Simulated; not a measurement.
# 1T-CaCl2 bilayer (AB) in a perpendicular field, part 3 of 3

What dipole does a perpendicular field induce in the 1T-CaCl2 bilayer (AB), and does the gap follow? A positive field points along +c.

Plane-wave DFT, r2SCAN-D4, built-in PAW.

So far, gap along the path (eV): step 3 (atoms held, field 0) 6.12; step 4 (field 0.1 V/Å) 6.05; step 5 (field -0.1 V/Å) 6.05; step 6 (field 0.5 V/Å) 5.21; step 7 (field -0.3 V/Å) 5.66.

### Step 8. Response, atoms held

This step: plane-wave DFT, r2SCAN-D4, built-in PAW; response to a field along the normal, atoms held.

The dipoles give the slope, and the difference of two potentials shows where the field is screened.

This step gave:

* equivalent conductor thickness p/(ε₀AE): 6.942 Å
* distance between the outer atoms: 8.518 Å

Table of dipole of the cell by applied field:

| applied field (V/Å) | dipole of the cell (e·Å) |
| --- | --- |
| -0.300 | -0.167 |
| -0.100 | -0.0557 |
| 0.000 | 0 |
| 0.100 | 0.0557 |
| 0.500 | 0.279 |

Local field over the applied field, running mean. From the potentials at -0.1 and 0.1 V/Å; running mean over 2.5 Å. Table of local field over applied field by z:

| z (Å) | local field over applied field |
| --- | --- |
| 4.5 | 1.000 |
| 5.0 | 0.999 |
| 5.5 | 0.997 |
| 6.0 | 0.988 |
| 6.5 | 0.960 |
| 7.0 | 0.888 |
| 7.5 | 0.765 |
| 8.0 | 0.619 |
| 8.5 | 0.481 |
| 9.0 | 0.377 |
| 9.5 | 0.322 |
| 10.0 | 0.308 |
| 10.5 | 0.307 |
| 11.0 | 0.314 |
| 11.5 | 0.341 |
| 12.0 | 0.402 |
| 12.5 | 0.476 |
| 13.0 | 0.522 |
| 13.5 | 0.523 |
| 14.0 | 0.479 |
| 14.5 | 0.405 |
| 15.0 | 0.343 |
| 15.5 | 0.315 |
| 16.0 | 0.307 |
| 16.5 | 0.307 |
| 17.0 | 0.321 |
| 17.5 | 0.374 |
| 18.0 | 0.476 |
| 18.5 | 0.614 |
| 19.0 | 0.760 |
| 19.5 | 0.885 |
| 20.0 | 0.958 |
| 20.5 | 0.987 |
| 21.0 | 0.996 |
| 21.5 | 0.999 |
| 22.0 | 1.000 |

The induced electron density oscillates, so the rows of the table below give means over windows of 2.78 Å about each position, cut where the curve ends. Its maxima inside the range that stand out by 2 % of the span (Å: e/Å³ per V/Å): 8.2: 0.00328, 11.0: 0.00105, 13.9: 0.00282, 16.7: 0.00110. Its minima: 9.8: -0.00110, 12.6: -0.00282, 15.5: -0.00105, 18.3: -0.00328.

Electrons, planar mean, per unit field. Table of induced electron density by z; means over each step:

| z (Å) | induced electron density (e/Å³ per V/Å) |
| --- | --- |
| 5.50 | 6.3e-5 |
| 8.28 | 0.00136 |
| 11.06 | -3.3e-4 |
| 13.84 | 3.7e-4 |
| 16.62 | -2.1e-4 |
| 19.40 | -0.00125 |
| 22.18 | -4.7e-6 |

The smaller of the gaps on the path and on the k-mesh, counted as 0 under 0.03 eV; in a wide-gap layer a fall can come from a state in the tilted vacuum. The gap by applied field:

| applied field (V/Å) | gap (eV) |
| --- | --- |
| -0.300 | 5.66 |
| -0.100 | 6.05 |
| 0.000 | 6.12 |
| 0.100 | 6.05 |
| 0.500 | 5.21 |

By hand: between -0.1 and 0.1 V/Å the dipole changes by 0.1114 e·Å, a slope of 0.5569 e·Å²/V. A perfect conductor of thickness t has p = ε₀AEt, so t = 180.95 × 0.5569 / 14.517 = 6.94 Å (e/ε₀ = 180.95 V·Å, A in Å²).

The induced dipole is that of a conductor 6.94 Å thick.

### Step 9. Varying the input

This step: plane-wave DFT, r2SCAN-D4, built-in PAW.

A run with a changed input: it repeats the earlier run at 0.1 V/Å with kpoints.mp_grid.grid from [12, 12, 1] to [8, 8, 1].

Input file input.yaml:

```yaml
crystal:
  lattice:
    - [4.0941929073, 0.0, 0.0]
    - [-2.0470964537, 3.5456750657, 0.0]
    - [0.0, 0.0, 26.5178114095]
  atoms:
    - { symbol: Cl, position: [0.6666666667, 0.3333333333, 0.3393945247] }
    - { symbol: Ca, position: [0.0, 0.0, 0.3921650052] }
    - { symbol: Cl, position: [0.3333333333, 0.6666666667, 0.4445886764] }
    - { symbol: Cl, position: [0.0, 0.0, 0.5554113236] }
    - { symbol: Ca, position: [0.3333333333, 0.6666666667, 0.6078349948] }
    - { symbol: Cl, position: [0.6666666667, 0.3333333333, 0.6606054753] }
kpoints:
  mp_grid: { grid: [8, 8, 1] }
  band_path:
    path: [[0, 0, 0], [0.5, 0, 0], [0.33333333, 0.33333333, 0], [0, 0, 0]]
    npoints: 16
hamiltonian:
  xc: r2scan
  dispersion: d4
scf:
  occupations: { method: fermi_dirac, width: 0.02585 }
  convergence: { dr2_threshold: 1.0e-10 }
efield:
  axis: 3
  dipole_correction: true
  ramp_position: 0.97
  ramp_width: 0.06
  amplitude: 0.1
output:
  write_potential: true
  write_density: true
  volumetric_format: npy
```

Launch:

```sh
> dft run input.yaml --threads 4 --pin off --max-ram 6144MiB --backend cpu --events-out ev --progress --plain --runs-dir out
```

Numbers of over 12 decimals in the logs are rounded to 6 here.

Output:

```text
[...]
Crystal: 6 atoms, lattice volume = 384.951 Å³
Basis set: ecut = 500 eV, 9799 PW (Γ), exchange–correlation on 120×120×800 points (64 copies of the dense FFT grid, shifted against one another)
Bands: 30, of which v1, the nominal top of the filled ones, is band 24 counted from 1 (23 counted from 0)
Symmetry: 6 space group operations
k-points: 10 of 64 (time reversal used)
[...]
SCF iter   1: F=—  HF=-7993.978141 eV  |F-HF|=—  |Δ(HF+E_count)|=         —  Δρ=3.21e-3  dr2=4.55e-2  dr2_τ=1.95e-2  ethr=1.77e-3  p=0.000 e·Å  D=1.28e-7 V/Å  ΔV_dip=-0.00 eV  dr2_dipole=5.55e-3  V_vac-E_F(+/−)=6.43/4.01 eV  ⟨swp⟩=17.4  Hψ=2478  notcnv=0
[...]
SCF iter  10: F=-7994.065325 eV  HF=-7994.065325 eV  |F-HF|=8.19e-12  |Δ(HF+E_count)|=  1.52e-10  Δρ=3.58e-8  dr2=5.55e-12  dr2_τ=6.67e-13  ethr=1.00e-12  p=0.056 e·Å  D=2.62e-2 V/Å  ΔV_dip=-0.69 eV  dr2_dipole=1.68e-13  V_vac-E_F(+/−)=6.17/4.45 eV  ⟨swp⟩=15.2  Hψ=997  notcnv=0
SCF 1 converged in 10 iterations: F = -7994.065325 eV  dr2 = 5.55e-12
[...]
SCF converged after 10 iterations
Free energy (F): -7994.065325 eV
[...]
Internal energy: -7994.065325 eV  (E = F + TS)
E sigma→0 (E₀):  -7994.065325 eV
Fermi energy:    -1.141054 eV
Dipole field:    D = 0.026178 V/Å  (p = 0.055691 e·Å, saw-weighted, corrected)
Work function:   not extracted (applied field tilts the vacuum); planar V_es + V_field profile in the machine report
[...]
--- Band table (eV; the first three rows and the last of 10) ---
  k-point 0: bands = [... 20 lower, -4.6450, -4.4030, -4.4030, -4.2040, 2.4146, 2.6112, 2.6112, 2.7660, ... 2 higher]
  k-point 1: bands = [... 20 lower, -4.6987, -4.5284, -4.4689, -4.1764, 2.4432, 2.6683, 2.7813, 2.8009, ... 2 higher]
  k-point 2: bands = [... 20 lower, -4.8743, -4.6273, -4.4837, -4.2463, 2.1900, 2.4353, 3.1951, 3.2068, ... 2 higher]
  k-point 9: bands = [... 20 lower, -4.9826, -4.7690, -4.6753, -4.6374, 2.5872, 2.8870, 3.1166, 3.2521, ... 2 higher]
```

The job ended after 12 s (4 threads of Intel Xeon Platinum 8488C (Sapphire Rapids), shared host; peak memory 1.3 GiB; 46 s of CPU time).

| quantity | this run | earlier run | difference |
| --- | --- | --- | --- |
| dipole along the normal (e·Å) | 0.05569 | 0.05569 | -2.0e-8 |
| gap along the path (eV) | 6.045 | 6.045 | 1.0e-6 |
| smallest direct gap along the path (eV) | 6.381 | 6.381 | 0 |
| gap on the k-mesh (eV) | 6.045 | 6.046 | -3.0e-4 |

Nothing in the table moves by 0.01 in its unit (for the dipole 0.5 % and 5e-5 e·Å).

The change did no harm here.

### Step 10. Varying the input

Another changed input: it repeats the earlier run at 0.1 V/Å with efield.dipole_correction from true to false.

input.yaml: that of step 9 with these lines changed.

```diff
@@ -13,3 +13,3 @@
 kpoints:
-  mp_grid: { grid: [8, 8, 1] }
+  mp_grid: { grid: [12, 12, 1] }
   band_path:
@@ -25,3 +25,3 @@
   axis: 3
-  dipole_correction: true
+  dipole_correction: false
   ramp_position: 0.97
```

Output:

```text
[...]
Crystal: 6 atoms, lattice volume = 384.951 Å³
Basis set: ecut = 500 eV, 9799 PW (Γ), exchange–correlation on 120×120×800 points (64 copies of the dense FFT grid, shifted against one another)
Bands: 30, of which v1, the nominal top of the filled ones, is band 24 counted from 1 (23 counted from 0)
Symmetry: 6 space group operations
k-points: 19 of 144 (time reversal used)
[...]
SCF iter   1: F=—  HF=-7993.978280 eV  |F-HF|=—  |Δ(HF+E_count)|=         —  Δρ=3.21e-3  dr2=4.52e-2  dr2_τ=1.95e-2  ethr=1.77e-3  p=0.000 e·Å  V_vac-E_F(+/−)=6.42/4.00 eV  ⟨swp⟩=16.6  Hψ=4694  notcnv=0
[...]
SCF iter  10: F=-7994.066309 eV  HF=-7994.066309 eV  |F-HF|=4.82e-11  |Δ(HF+E_count)|=  2.34e-10  Δρ=4.06e-8  dr2=7.94e-12  dr2_τ=8.01e-13  ethr=1.00e-12  p=0.075 e·Å  V_vac-E_F(+/−)=6.47/4.14 eV  ⟨swp⟩=14.0  Hψ=1768  notcnv=0
SCF 1 converged in 10 iterations: F = -7994.066309 eV  dr2 = 7.94e-12
[...]
SCF converged after 10 iterations
Free energy (F): -7994.066309 eV
[...]
Internal energy: -7994.066309 eV  (E = F + TS)
E sigma→0 (E₀):  -7994.066309 eV
Fermi energy:    -1.138119 eV
Dipole field:    D = 0.035463 V/Å  (p = 0.075443 e·Å, saw-weighted)
Work function:   not extracted (applied field tilts the vacuum); planar V_es + V_field profile in the machine report
[...]
--- Band table (eV; the first three rows and the last of 19) ---
  k-point 0: bands = [... 20 lower, -4.6831, -4.3617, -4.3617, -4.1858, 2.3803, 2.5710, 2.5710, 2.7874, ... 2 higher]
  k-point 1: bands = [... 20 lower, -4.6930, -4.4579, -4.3921, -4.1631, 2.4674, 2.5779, 2.6488, 2.7870, ... 2 higher]
  k-point 2: bands = [... 20 lower, -4.7710, -4.5111, -4.4742, -4.1579, 2.3208, 2.6283, 2.8620, 2.9525, ... 2 higher]
  k-point 18: bands = [... 20 lower, -5.0239, -4.7247, -4.6573, -4.6323, 2.8090, 2.9750, 3.0493, 3.2176, ... 2 higher]
```

Run time: 16 s. Hardware: 4 threads; peak memory 1.4 GiB; 62 s of CPU time.

| quantity | this run | earlier run | difference |
| --- | --- | --- | --- |
| dipole along the normal (e·Å) | 0.07544 | 0.05569 | 0.020 |
| gap along the path (eV) | 5.990 | 6.045 | -0.055 |
| smallest direct gap along the path (eV) | 6.311 | 6.381 | -0.071 |
| gap on the k-mesh (eV) | 5.990 | 6.046 | -0.055 |

With the dipole correction off, the periodic images add a field of their own to the typed one.

What moves beyond 0.01 in its unit (for the dipole 0.5 % and 5e-5 e·Å): dipole along the normal (+0.0198 e·Å), smallest direct gap along the path (-0.0706 eV), gap on the k-mesh (-0.0553 eV) and gap along the path (-0.055 eV).

These numbers are not those of the isolated slab.

### Step 11. Summary of results

```yaml
gap_without_field: 6.12 eV
ionisation_energy_upper_face: 8.40 eV
electron_affinity_upper_face: 2.27 eV
equivalent_conductor_thickness_atoms_held: 6.94 Å
```

The induced dipole equals that of a perfect conductor 6.94 Å thick, while the outer atoms lie 8.52 Å apart; an out-of-plane ε follows only once a thickness t is chosen, by 1 − 1/ε = 6.94 Å / t. The gap goes from 6.12 eV to 5.21 eV at 0.5 V/Å. In a field the lowest empty level of a wide-gap layer can be a state in the vacuum, whose place depends on the cell. With the field reversed the gap is 5.66 eV at -0.3 V/Å. Semilocal functionals give gaps that are too small, and excitons are not included.

[Logs are printed without paths, hosts, clocks, repeated set-up lines and the standing remarks that a program may print on its own settings, such as how far it seeks lower states.]

[Hosts, paths, dates, database ids (printed as entryN), source tags and the programs' standing remarks are cut or masked in the printed files.]

[Maps of the electrostatic potential energy from the program leave out the sawtooth potential of an applied field or a dipole correction, so their vacuum need not be flat; planar profiles and work functions include it.]
